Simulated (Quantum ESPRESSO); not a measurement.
# Band extrema and thermoelectric coefficients of BN, part 4 of 5

Aim: where do the bands of BN have their extrema, how heavy are electrons and holes, and what Seebeck coefficient follows?

Quantum ESPRESSO 7.5; DFT PBEsol, scalar-relativistic, plane waves, GBRV ultrasoft pseudopotentials.

So far, gap on the ground-state mesh (eV): step 2 (a first look on a coarse mesh) 4.28; step 3 (relaxing the structure) 4.29. The relaxed cell has a = 3.607 Å (conventional setting).

### 5. Bands over the whole zone

Transport needs the bands over the whole zone. They are solved at fixed density on 18×18×18 points, with empty bands.

File nscf.in:

```
&control
  verbosity = 'high'
   calculation = 'nscf'
   prefix = 'x'
   outdir = './tmp'
   pseudo_dir = './pseudo'
/
&system
  nbnd = 12
   ibrav = 0
   nat = 2
   ntyp = 2
   ecutwfc = 45.0
   ecutrho = 270.0
   occupations = 'fixed'
/
&electrons
  diago_full_acc = .true.
  diago_thr_init = 1.0d-9
   conv_thr = 1.0d-12
   mixing_beta = 0.7
   electron_maxstep = 100
/
ATOMIC_SPECIES
 B      10.8100  B.upf
 N      14.0070  N.upf
CELL_PARAMETERS angstrom
     0.000000000    1.803730667    1.803730667
     1.803730667    0.000000000    1.803730667
     1.803730667    1.803730667    0.000000000
ATOMIC_POSITIONS crystal
 B      0.000000000   0.000000000   0.000000000
 N      0.250000000   0.250000000   0.250000000
K_POINTS automatic
 18 18 18 0 0 0
```

Started as:

```bash
> OMP_NUM_THREADS=1 mpirun -n 4 pw.x -nk 4 -in nscf.in > nscf.out
```

The log of the run:

```text
[banner, memory and clock lines left out]
Program PWSCF v.7.5

     Atomic positions and unit cell read from directory:
     ./tmp/x.save/

     Message from routine setup:
     using ibrav=0 with symmetry is DISCOURAGED, use correct ibrav instead

     G-vector sticks info

     bravais-lattice index     =            0
     lattice parameter (alat)  =       4.8204  a.u.
     unit-cell volume          =      79.2030 (a.u.)^3
     number of atoms/cell      =            2
     number of atomic types    =            2
     number of electrons       =         8.00
     number of Kohn-Sham states=           12
     kinetic-energy cutoff     =      45.0000  Ry
     charge density cutoff     =     270.0000  Ry
     Exchange-correlation= SLA  PW   PSX  PSC
                           (   1   4  10   8   0   0   0)

     celldm(1)=   4.820427  celldm(2)=   0.000000  celldm(3)=   0.000000
     celldm(4)=   0.000000  celldm(5)=   0.000000  celldm(6)=   0.000000

     crystal axes: (cart. coord. in units of alat)
               a(1) = (   0.000000   0.707107   0.707107 )
               a(2) = (   0.707107   0.000000   0.707107 )
               a(3) = (   0.707107   0.707107   0.000000 )

     reciprocal axes: (cart. coord. in units 2 pi/alat)
               b(1) = ( -0.707107  0.707107  0.707107 )
               b(2) = (  0.707107 -0.707107  0.707107 )
               b(3) = (  0.707107  0.707107 -0.707107 )

     PseudoPot. # 1 for B  read from file:
     ./pseudo/B.upf
     Pseudo is Ultrasoft + core correction, Zval =  3.0
     Using radial grid of  781 points,  4 beta functions with:
                l(1) =   0
                l(2) =   0
                l(3) =   1
                l(4) =   1
     Q(r) pseudized with  8 coefficients,  rinner =    1.100   1.100   1.100

     PseudoPot. # 2 for N  read from file:
     ./pseudo/N.upf
     Pseudo is Ultrasoft + core correction, Zval =  5.0
     Using radial grid of  729 points,  4 beta functions with:
                l(1) =   0
                l(2) =   0
                l(3) =   1
                l(4) =   1
     Q(r) pseudized with  8 coefficients,  rinner =    0.900   0.900   0.900

     atomic species   valence    mass     pseudopotential
     B                 3.00    10.81000     B ( 1.00)
     N                 5.00    14.00700     N ( 1.00)

     24 Sym. Ops. (no inversion) found

   Cartesian axes

     site n.     atom                  positions (alat units)
         1        B      tau(   1) = (   0.0000000   0.0000000   0.0000000  )
         2        N      tau(   2) = (   0.3535534   0.3535534   0.3535534  )

   Crystallographic axes

     site n.     atom                  positions (cryst. coord.)
         1        B      tau(   1) = (  0.0000000  0.0000000  0.0000000  )
         2        N      tau(   2) = (  0.2500000  0.2500000  0.2500000  )

     number of k points=   195
                       cart. coord. in units 2pi/alat
        k(    1) = (   0.0000000   0.0000000   0.0000000), wk =   0.0003429
        k(    2) = (   0.0392837   0.0392837  -0.0392837), wk =   0.0027435
        k(    3) = (   0.0785674   0.0785674  -0.0785674), wk =   0.0027435
        k(    4) = (   0.1178511   0.1178511  -0.1178511), wk =   0.0027435
        k(    5) = (   0.1571348   0.1571348  -0.1571348), wk =   0.0027435
        k(    6) = (   0.1964186   0.1964186  -0.1964186), wk =   0.0027435
        [...]

                       cryst. coord.
        k(    1) = (   0.0000000   0.0000000   0.0000000), wk =   0.0003429
        k(    2) = (  -0.0000000  -0.0000000   0.0555556), wk =   0.0027435
        k(    3) = (  -0.0000000  -0.0000000   0.1111111), wk =   0.0027435
        k(    4) = (   0.0000000   0.0000000   0.1666667), wk =   0.0027435
        k(    5) = (  -0.0000000  -0.0000000   0.2222222), wk =   0.0027435
        k(    6) = (  -0.0000000  -0.0000000   0.2777778), wk =   0.0027435
        [...]

     Dense  grid:     5961 G-vectors     FFT dimensions: (  25,  25,  25)

     Smooth grid:     3215 G-vectors     FFT dimensions: (  24,  24,  24)

     Dynamical RAM for                 wfc:       0.07 MB

     Dynamical RAM for     wfc (w. buffer):       0.07 MB

     Dynamical RAM for           str. fact:       0.18 MB

     Dynamical RAM for           local pot:       0.00 MB

     Dynamical RAM for          nlocal pot:       0.10 MB

     Dynamical RAM for                qrad:       0.75 MB

     Dynamical RAM for          rho,v,vnew:       0.63 MB

     Dynamical RAM for           G-vectors:       0.37 MB

     Dynamical RAM for          h,s,v(r/c):       0.03 MB

     Dynamical RAM for          <psi|beta>:       0.00 MB

     Dynamical RAM for                 psi:       0.15 MB

     Dynamical RAM for                hpsi:       0.15 MB

     Dynamical RAM for                spsi:       0.15 MB

     Dynamical RAM for      wfcinit/wfcrot:       0.15 MB

     Dynamical RAM for           addusdens:       1.07 MB

     The potential is recalculated from file :
     ./tmp/x.save/charge-density

     Starting wfcs are    8 randomized atomic wfcs +    4 random wfcs

     Band Structure Calculation
     Davidson diagonalization with overlap

     Computing kpt #:     1  of    49 on this pool

     Computing kpt #:     2  of    49 on this pool

     Computing kpt #:     3  of    49 on this pool

     Computing kpt #:     4  of    49 on this pool

     Computing kpt #:     5  of    49 on this pool

     Computing kpt #:     6  of    49 on this pool

     Computing kpt #:     7  of    49 on this pool

     Computing kpt #:     8  of    49 on this pool

     Computing kpt #:     9  of    49 on this pool

     Computing kpt #:    10  of    49 on this pool

     Computing kpt #:    11  of    49 on this pool

     Computing kpt #:    12  of    49 on this pool

     Computing kpt #:    13  of    49 on this pool

     Computing kpt #:    14  of    49 on this pool

     Computing kpt #:    15  of    49 on this pool

     Computing kpt #:    16  of    49 on this pool

[...]
Computing kpt #:    42  of    49 on this pool

     Computing kpt #:    43  of    49 on this pool

     Computing kpt #:    44  of    49 on this pool

     Computing kpt #:    45  of    49 on this pool

     Computing kpt #:    46  of    49 on this pool

     Computing kpt #:    47  of    49 on this pool

     Computing kpt #:    48  of    49 on this pool

     Computing kpt #:    49  of    49 on this pool

     ethr =  1.00E-09,  avg # of iterations = 16.7

     End of band structure calculation

          k = 0.0000 0.0000 0.0000 (   411 PWs)   bands (ev):

    -9.0894  11.2294  11.2294  11.2294  20.0289  20.0289  20.0289  21.6255
    35.8515  38.9707  38.9707  39.4072

          k = 0.0393 0.0393-0.0393 (   405 PWs)   bands (ev):

    -9.0134  10.7993  11.1452  11.1452  20.1383  20.1570  20.1570  21.8832
    35.7420  37.4075  37.4075  39.2857

          k = 0.0786 0.0786-0.0786 (   396 PWs)   bands (ev):

    -8.7866   9.6822  10.9167  10.9167  20.3512  20.4993  20.4993  22.5889
    35.4294  36.0284  36.0284  39.1001

          k = 0.1179 0.1179-0.1179 (   396 PWs)   bands (ev):

    -8.4126   8.1846  10.6002  10.6002  20.5693  20.9499  20.9499  23.5105
    35.0019  35.0986  35.0986  39.0375

     [... levels at further points cut ...]
          k =-0.7071 0.3143-0.0000 (   400 PWs)   bands (ev):

    -3.0836   3.4553   4.2975   4.6386  20.4054  24.8726  24.8886  26.6663
    30.5439  36.8813  40.7075  44.5552

     highest occupied, lowest unoccupied level (ev):    11.2294   15.5208

     XML data file, pseudopotentials, collected wavefunctions
```

It took 2.8 s on 4 MPI ranks of Arm Neoverse V2, shared host; peak memory 0.08 GiB; 11 s of CPU time.

This step gave:

| Quantity | Value |
| --- | --- |
| gap on the band mesh | 4.291 eV |

### 6. Bands along a path

The levels are followed along a path through the zone.

A path through the symmetry points, for the eye.

bands.in, as its differences from nscf.in of step 5:

```diff
@@ -2,3 +2,3 @@
   verbosity = 'high'
-   calculation = 'nscf'
+   calculation = 'bands'
    prefix = 'x'
@@ -33,3 +33,12 @@
  N      0.250000000   0.250000000   0.250000000
-K_POINTS automatic
- 18 18 18 0 0 0
+K_POINTS crystal
+ 50
+   0.000000000  0.000000000  0.000000000 1
+  -0.062500000 -0.062500000  0.000000000 1
+  -0.125000000 -0.125000000  0.000000000 1
+  -0.187500000 -0.187500000  0.000000000 1
+  -0.250000000 -0.250000000  0.000000000 1
+  -0.312500000 -0.312500000  0.000000000 1
+  -0.375000000 -0.375000000  0.000000000 1
+  -0.437500000 -0.437500000  0.000000000 1
+      [... 42 more points cut here ...]
```

Started as:

```bash
> OMP_NUM_THREADS=1 mpirun -n 4 pw.x -nk 4 -in bands.in > bands.out
```

The log of the run:

```text
[banner, memory and clock lines left out]
Program PWSCF v.7.5

     Atomic positions and unit cell read from directory:
     ./tmp/x.save/

     Message from routine setup:
     using ibrav=0 with symmetry is DISCOURAGED, use correct ibrav instead

     G-vector sticks info

     bravais-lattice index     =            0
     lattice parameter (alat)  =       4.8204  a.u.
     unit-cell volume          =      79.2030 (a.u.)^3
     number of atoms/cell      =            2
     number of atomic types    =            2
     number of electrons       =         8.00
     number of Kohn-Sham states=           12
     kinetic-energy cutoff     =      45.0000  Ry
     charge density cutoff     =     270.0000  Ry
     Exchange-correlation= SLA  PW   PSX  PSC
                           (   1   4  10   8   0   0   0)

     celldm(1)=   4.820427  celldm(2)=   0.000000  celldm(3)=   0.000000
     celldm(4)=   0.000000  celldm(5)=   0.000000  celldm(6)=   0.000000

     crystal axes: (cart. coord. in units of alat)
               a(1) = (   0.000000   0.707107   0.707107 )
               a(2) = (   0.707107   0.000000   0.707107 )
               a(3) = (   0.707107   0.707107   0.000000 )

     reciprocal axes: (cart. coord. in units 2 pi/alat)
               b(1) = ( -0.707107  0.707107  0.707107 )
               b(2) = (  0.707107 -0.707107  0.707107 )
               b(3) = (  0.707107  0.707107 -0.707107 )

     PseudoPot. # 1 for B  read from file:
     ./pseudo/B.upf
     Pseudo is Ultrasoft + core correction, Zval =  3.0
     Using radial grid of  781 points,  4 beta functions with:
                l(1) =   0
                l(2) =   0
                l(3) =   1
                l(4) =   1
     Q(r) pseudized with  8 coefficients,  rinner =    1.100   1.100   1.100

     PseudoPot. # 2 for N  read from file:
     ./pseudo/N.upf
     Pseudo is Ultrasoft + core correction, Zval =  5.0
     Using radial grid of  729 points,  4 beta functions with:
                l(1) =   0
                l(2) =   0
                l(3) =   1
                l(4) =   1
     Q(r) pseudized with  8 coefficients,  rinner =    0.900   0.900   0.900

     atomic species   valence    mass     pseudopotential
     B                 3.00    10.81000     B ( 1.00)
     N                 5.00    14.00700     N ( 1.00)

     24 Sym. Ops. (no inversion) found

   Cartesian axes

     site n.     atom                  positions (alat units)
         1        B      tau(   1) = (   0.0000000   0.0000000   0.0000000  )
         2        N      tau(   2) = (   0.3535534   0.3535534   0.3535534  )

   Crystallographic axes

     site n.     atom                  positions (cryst. coord.)
         1        B      tau(   1) = (  0.0000000  0.0000000  0.0000000  )
         2        N      tau(   2) = (  0.2500000  0.2500000  0.2500000  )

     number of k points=    50
                       cart. coord. in units 2pi/alat
        k(    1) = (   0.0000000   0.0000000   0.0000000), wk =   0.0400000
        k(    2) = (   0.0000000   0.0000000  -0.0883883), wk =   0.0400000
        k(    3) = (   0.0000000   0.0000000  -0.1767767), wk =   0.0400000
        k(    4) = (  -0.0000000   0.0000000  -0.2651650), wk =   0.0400000
        k(    5) = (   0.0000000   0.0000000  -0.3535534), wk =   0.0400000
        k(    6) = (   0.0000000  -0.0000000  -0.4419417), wk =   0.0400000
        [...]

                       cryst. coord.
        k(    1) = (   0.0000000   0.0000000   0.0000000), wk =   0.0400000
        k(    2) = (  -0.0625000  -0.0625000   0.0000000), wk =   0.0400000
        k(    3) = (  -0.1250000  -0.1250000   0.0000000), wk =   0.0400000
        k(    4) = (  -0.1875000  -0.1875000   0.0000000), wk =   0.0400000
        k(    5) = (  -0.2500000  -0.2500000   0.0000000), wk =   0.0400000
        k(    6) = (  -0.3125000  -0.3125000   0.0000000), wk =   0.0400000
        [...]

     Dense  grid:     5961 G-vectors     FFT dimensions: (  25,  25,  25)

     Smooth grid:     3215 G-vectors     FFT dimensions: (  24,  24,  24)

     Dynamical RAM for                 wfc:       0.07 MB

     Dynamical RAM for     wfc (w. buffer):       0.07 MB

     Dynamical RAM for           str. fact:       0.18 MB

     Dynamical RAM for           local pot:       0.00 MB

     Dynamical RAM for          nlocal pot:       0.10 MB

     Dynamical RAM for                qrad:       0.75 MB

     Dynamical RAM for          rho,v,vnew:       0.63 MB

     Dynamical RAM for           G-vectors:       0.37 MB

     Dynamical RAM for          h,s,v(r/c):       0.03 MB

     Dynamical RAM for          <psi|beta>:       0.00 MB

     Dynamical RAM for                 psi:       0.15 MB

     Dynamical RAM for                hpsi:       0.15 MB

     Dynamical RAM for                spsi:       0.15 MB

     Dynamical RAM for      wfcinit/wfcrot:       0.15 MB

     Dynamical RAM for           addusdens:       1.07 MB

     The potential is recalculated from file :
     ./tmp/x.save/charge-density

     Starting wfcs are    8 randomized atomic wfcs +    4 random wfcs

     Band Structure Calculation
     Davidson diagonalization with overlap

     Computing kpt #:     1  of    13 on this pool

     Computing kpt #:     2  of    13 on this pool

     Computing kpt #:     3  of    13 on this pool

     Computing kpt #:     4  of    13 on this pool

     Computing kpt #:     5  of    13 on this pool

     Computing kpt #:     6  of    13 on this pool

     Computing kpt #:     7  of    13 on this pool

     Computing kpt #:     8  of    13 on this pool

     Computing kpt #:     9  of    13 on this pool

     Computing kpt #:    10  of    13 on this pool

     Computing kpt #:    11  of    13 on this pool

     Computing kpt #:    12  of    13 on this pool

     Computing kpt #:    13  of    13 on this pool

     ethr =  1.00E-09,  avg # of iterations = 16.9

     End of band structure calculation

          k = 0.0000 0.0000 0.0000 (   411 PWs)   bands (ev):

    -9.0894  11.2294  11.2294  11.2294  20.0289  20.0289  20.0289  21.6255
    35.8515  38.9707  38.9707  39.4072

          k = 0.0000 0.0000-0.0884 (   403 PWs)   bands (ev):

    -8.9612  10.8875  10.9018  10.9018  19.8131  20.4632  20.4632  22.0112
    34.9232  36.6785  39.1497  39.7462

          k = 0.0000 0.0000-0.1768 (   391 PWs)   bands (ev):

    -8.5796   9.9774  10.0977  10.0977  19.3365  21.5821  21.5821  22.7890
    31.8874  37.0728  39.6860  40.7527

          k =-0.0000 0.0000-0.2652 (   399 PWs)   bands (ev):

    -7.9540   8.7104   9.1196   9.1196  18.7062  23.0702  23.0702  23.2445
    29.7791  37.8028  40.5794  42.3807

     [... levels at further points cut ...]
          k = 0.0000 0.0000-0.7071 (   388 PWs)   bands (ev):

    -3.4022   2.2207   6.2571   6.2571  15.5208  20.3551  29.2290  29.2290
    31.9750  38.5221  44.7913  44.7913

     XML data file, pseudopotentials, collected wavefunctions
```

Wall time 1.3 s (4 MPI ranks); peak memory 0.08 GiB; 4.9 s of CPU time.

Electronic bands along the path, in eV, zero at the Fermi or highest occupied level of the dense run; v1 is the highest filled band, c1 the lowest empty one:

| point | v3 | v2 | v1 | c1 | c2 | c3 |
| --- | --- | --- | --- | --- | --- | --- |
| Γ | 0.00 | 0.00 | 0.00 | 8.80 | 8.80 | 8.80 |
| halfway | -3.99 | -3.06 | -3.06 | 6.71 | 11.49 | 13.47 |
| X | -9.01 | -4.97 | -4.97 | 4.29 | 9.13 | 18.00 |
| halfway | -8.79 | -6.06 | -4.76 | 5.26 | 10.08 | 17.39 |
| U | -8.19 | -7.81 | -4.13 | 6.77 | 12.83 | 15.87 |
| jump to K | -8.19 | -7.81 | -4.13 | 6.77 | 12.83 | 15.87 |
| halfway | -5.80 | -3.98 | -1.13 | 10.64 | 10.70 | 11.16 |
| Γ | 0.00 | 0.00 | 0.00 | 8.80 | 8.80 | 8.80 |
| halfway | -5.54 | -1.14 | -1.14 | 9.66 | 10.33 | 10.33 |
| L | -10.84 | -1.96 | -1.96 | 10.19 | 10.66 | 10.66 |
| halfway | -9.83 | -4.88 | -3.50 | 9.47 | 11.18 | 14.44 |
| W | -7.63 | -7.10 | -6.63 | 9.47 | 13.36 | 14.37 |
| halfway | -8.59 | -5.87 | -5.79 | 6.38 | 10.81 | 16.30 |
| X | -9.01 | -4.97 | -4.97 | 4.29 | 9.13 | 18.00 |

The electronic bands as a text plot (rows in eV, shown from -8.0 to 8.8 only):

```
    8.4 |++++                         ++                    +
    7.8 |    +             +
    7.1 |     ++          +
    6.3 |                +                                   +
    5.7 |       ++      +                                     +
    5.0 |         +    +                                       +
    4.2 |          ++++                                         +
    3.6 |
    2.9 |
    2.2 |
    1.5 |
    0.8 |
    0.1 |*                         ******
   -0.6 | *                      **  *  ****
   -1.3 |  **                   *  **       ***
   -2.0 |    *                **   **    **    ******
   -2.8 |    ***            **   **                 **
   -3.5 |                  *               *          *
   -4.2 |     *****      **     ***                  * *
   -4.8 |          ******                             * *       *
   -5.5 |       **    *       ***           *          *     ***
   -6.2 |              **   **                           * **
   -7.0 |         *           **                        ****
   -7.7 |                ***                 **          ***
         Γ           X  U|K            Γ         L        W     X
```

On this path the gap is indirect, 4.29 eV, with the valence top at Γ and the conduction bottom at X. The least direct gap is 8.80 eV.

(Part 4 of 5 ends here.)

[Launcher and loader lines and one remark on files are left out of these logs.]

[Logs are printed without paths, hosts, clocks, repeated set-up lines and the standing remarks that a program may print on its own settings, such as how far it seeks lower states.]

[Hosts, paths, dates, database ids (printed as entryN), source tags and the programs' standing remarks are cut or masked in the printed files.]
